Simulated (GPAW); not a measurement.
# PtSeS (1T monolayer): G0W0 on several meshes in GPAW

Wanted: mesh dependence and cost of G0W0 for PtSeS (1T monolayer).

Method: LDA and many-body steps on it, plane waves, in GPAW 26.7.0.

Report form: the programs' logs are mostly left out.

### 1. Set-up

The cell holds 3 atoms: 1 Pt, 1 S and 1 Se. Cell: a = 3.585 Å, b = 3.585 Å, c = 13.600 Å, α = 90.0°, β = 90.0°, γ = 120.0°. It derives from PtSeS. Vacuum lies along c.

As a file:

```xyz
3
Lattice="3.5848 0.0000 0.0000 -1.7924 3.1045 0.0000 0.0000 0.0000 13.6000" Properties=species:S:1:pos:R:3
Pt    0.0000    0.0000    6.8452
S     0.0000    2.0697    8.0327
Se    1.7924    1.0348    5.5221
```

The structure was relaxed with LDA. The runs that relaxed it are not among those shown. Spin-orbit coupling is left out unless a step names it.

### 2. Empty states on the mesh, 12×12×1 mesh, 255 bands

This step: GPAW 26.7.0; DFT, LDA, plane waves, PAW.

The sums over transitions need many empty states on a uniform mesh; this step solves for them.

Contents of run.py:

```python
import json
import numpy as np
from gpaw.mpi import world
from gpaw import GPAW

calc = GPAW('gs.gpw').fixed_density(kpts={'size': (12, 12, 1), 'gamma': True},
    parallel={'domain': 1, 'band': 1},
    txt='nscf.txt')
calc.diagonalize_full_hamiltonian(nbands=255)
calc.write('full.gpw', mode='all')
res = {}
kpts = calc.get_ibz_k_points()
res['kpts'] = kpts
res['eigenvalues'] = [calc.get_eigenvalues(kpt=k) for k in range(len(kpts))]
res['n_electrons'] = calc.get_number_of_electrons()

if world.rank == 0:
    with open('result.json', 'w') as f:
        json.dump(res, f, default=lambda x: x.tolist())
```

Started as:

```bash
$ mpirun -n 8 gpaw python run.py
```

The job ended after 3.7 min (8 MPI ranks of Arm Neoverse V1, shared host; peak memory 7.9 GiB; 24 min of CPU time).

This step gave:

```
gap                                                           : 1.522 eV
k of the valence top                                          : 0.3333, -0.1667, 0
k of the conduction bottom                                    : 0.25, 0, 0
least direct gap                                              : 1.702 eV
k points computed                                             : 19
lowest point of the top converged band, above the valence top : 76.7539 eV
```

On this mesh the gap is 1.522 eV.

### 3. 12×12×1

Now the one-shot GW correction: screening in the RPA, then the self-energy of the levels asked for.

This step: G0W0 on LDA, plane waves, PAW.

Contents of run.py:

```python
import json
import numpy as np
from gpaw.mpi import world
from gpaw.response.g0w0 import G0W0

gw = G0W0('full.gpw',
    filename='gw',
    kpts=[0, 4, 5, 6],
    bands=(12, 16),
    ecut=48,
    nbands=114,
    truncation='2D',
    integrate_gamma='sphere',
    q0_correction=True,
    frequencies={'type': 'nonlinear', 'domega0': 0.15, 'omega2': 15.0},
    eta=0.1,
    nblocksmax=True)
gw.calculate()
res = {mode: {k: v for k, v in r.items() if k != 'sigma_eskwn'}
       for mode, r in gw.all_results.items()}

if world.rank == 0:
    with open('result.json', 'w') as f:
        json.dump(res, f, default=lambda x: x.tolist())
```

Started as:

```bash
$ mpirun -n 8 gpaw python run.py
```

Elapsed: 8.9 min, on 8 MPI ranks; peak memory 4.1 GiB.

Numbers from this step:

| Quantity | Value |
| --- | --- |
| G0W0 gap on the mesh | 2.660 eV |
| least direct G0W0 gap on the computed points | 2.874 eV |
| Z at the valence top | 0.7224 |
| Z at the conduction bottom | 0.7505 |
| starting gap on the mesh | 1.522 eV |
| k of the valence top | 0.3333, -0.1667, 0 |
| k of the conduction bottom | 0.25, 0, 0 |

The gap on the mesh goes from 1.52 eV to 2.66 eV, a correction of +1.14 eV.

### 4. Empty states on the mesh, 6×6×1 mesh, 124 bands

This step: DFT, LDA, plane waves, PAW.

Contents of run.py:

```python
import json
import numpy as np
from gpaw.mpi import world
from gpaw import GPAW

calc = GPAW('gs.gpw').fixed_density(kpts={'size': (6, 6, 1), 'gamma': True},
    nbands=144,
    convergence={'bands': 124},
    update_fermi_level=True,
    txt='nscf.txt')
calc.write('full.gpw', mode='all')
res = {}
kpts = calc.get_ibz_k_points()
res['kpts'] = kpts
res['eigenvalues'] = [calc.get_eigenvalues(kpt=k) for k in range(len(kpts))]
res['n_electrons'] = calc.get_number_of_electrons()

if world.rank == 0:
    with open('result.json', 'w') as f:
        json.dump(res, f, default=lambda x: x.tolist())
```

Started as:

```bash
$ mpirun -n 8 gpaw python run.py
```

Elapsed: 66 s, on 8 MPI ranks; peak memory 1.4 GiB.

This step gave:

| Item | Value |
| --- | --- |
| gap | 1.683 eV |
| k of the valence top | 0.3333, -0.1667, 0 |
| k of the conduction bottom | 0.3333, 0.3333, 0 |
| least direct gap | 1.844 eV |
| k points computed | 7 |
| lowest point of the top converged band, above the valence top | 45.48 eV |

On this mesh the gap is 1.683 eV.

### 5. 6×6×1

This step: G0W0 on LDA, plane waves, PAW.

Contents of run.py:

```python
import json
import numpy as np
from gpaw.mpi import world
from gpaw.response.g0w0 import G0W0

gw = G0W0('full.gpw',
    filename='gw',
    kpts=[0, 1, 2, 4],
    bands=(12, 16),
    ecut=48,
    nbands=114,
    truncation='2D',
    integrate_gamma='sphere',
    q0_correction=True,
    frequencies={'type': 'nonlinear', 'domega0': 0.15, 'omega2': 15.0},
    eta=0.1,
    nblocksmax=True)
gw.calculate()
res = {mode: {k: v for k, v in r.items() if k != 'sigma_eskwn'}
       for mode, r in gw.all_results.items()}

if world.rank == 0:
    with open('result.json', 'w') as f:
        json.dump(res, f, default=lambda x: x.tolist())
```

Started as:

```bash
$ mpirun -n 8 gpaw python run.py
```

Wall time 57 s (8 MPI ranks); peak memory 2.9 GiB.

This step gave:

```yaml
g0w0_gap_on_the_mesh: 2.911 eV
least_direct_g0w0_gap_on_the_computed_points: 3.057 eV
z_at_the_valence_top: 0.7210
z_at_the_conduction_bottom: 0.7297
starting_gap_on_the_mesh: 1.683 eV
k_of_the_valence_top: 0.3333, -0.1667, 0
k_of_the_conduction_bottom: 0.3333, 0.3333, 0
```

Against G0W0 in GPAW (12×12×1 mesh, 114 bands, screening to 48 eV, full frequency, Hilbert transform), the gap moves by +0.251 eV.

### 6. The runs together

Times are wall times on 8 MPI ranks of Arm Neoverse V1, shared host, good to a factor of about two.

| run | mesh | bands | screening cutoff (eV) | DFT gap (eV) | gap on the mesh (eV) | direct (eV) | time |
| --- | --- | --- | --- | --- | --- | --- | --- |
| 12×12×1 | 12×12×1 | 114 | 48 | 1.522 | 2.660 | 2.874 | 8.9 min |
| 6×6×1 | 6×6×1 | 114 | 48 | 1.683 | 2.911 | 3.057 | 57 s |

### 7. Outcome

```yaml
12x12x1: 2.660 eV
6x6x1: 2.911 eV
known_limits: not at the basis limit; no spin polarisation; d states lean on the start; no spin-orbit coupling
```

6×6×1: +0.251 eV against 12×12×1, +0.161 eV of it in the start. Bands and cutoff are finite, so the gap is not at the basis limit. The miss can reach some tenths of an eV and take either sign; the mesh is an error of its own. These stock PAW sets were not made for GW; the filled d or f shell of Se lies in the frozen core, which bears on start and correction. The runs have no spin polarisation. For a closed low-spin shell that is the natural state; where a d or f shell is open it is a constraint, and the gap is then not the crystal's own. With d states at the gap, one-shot GW leans hard on its start. The many-body steps are scalar-relativistic: spin-orbit coupling is not in them.

[Paths, hosts, dates, memory and timing lines, banners, echoed tables and standing remarks are left out of the program output.]

[Logs are printed without paths, hosts, clocks, repeated set-up lines and the standing remarks that a program may print on its own settings, such as how far it seeks lower states.]

[Runs of the session that timed out or met a known fault of the program may be left out.]

[Hosts, paths, dates, database ids (printed as entryN), source tags and the programs' standing remarks are cut or masked in the printed files.]
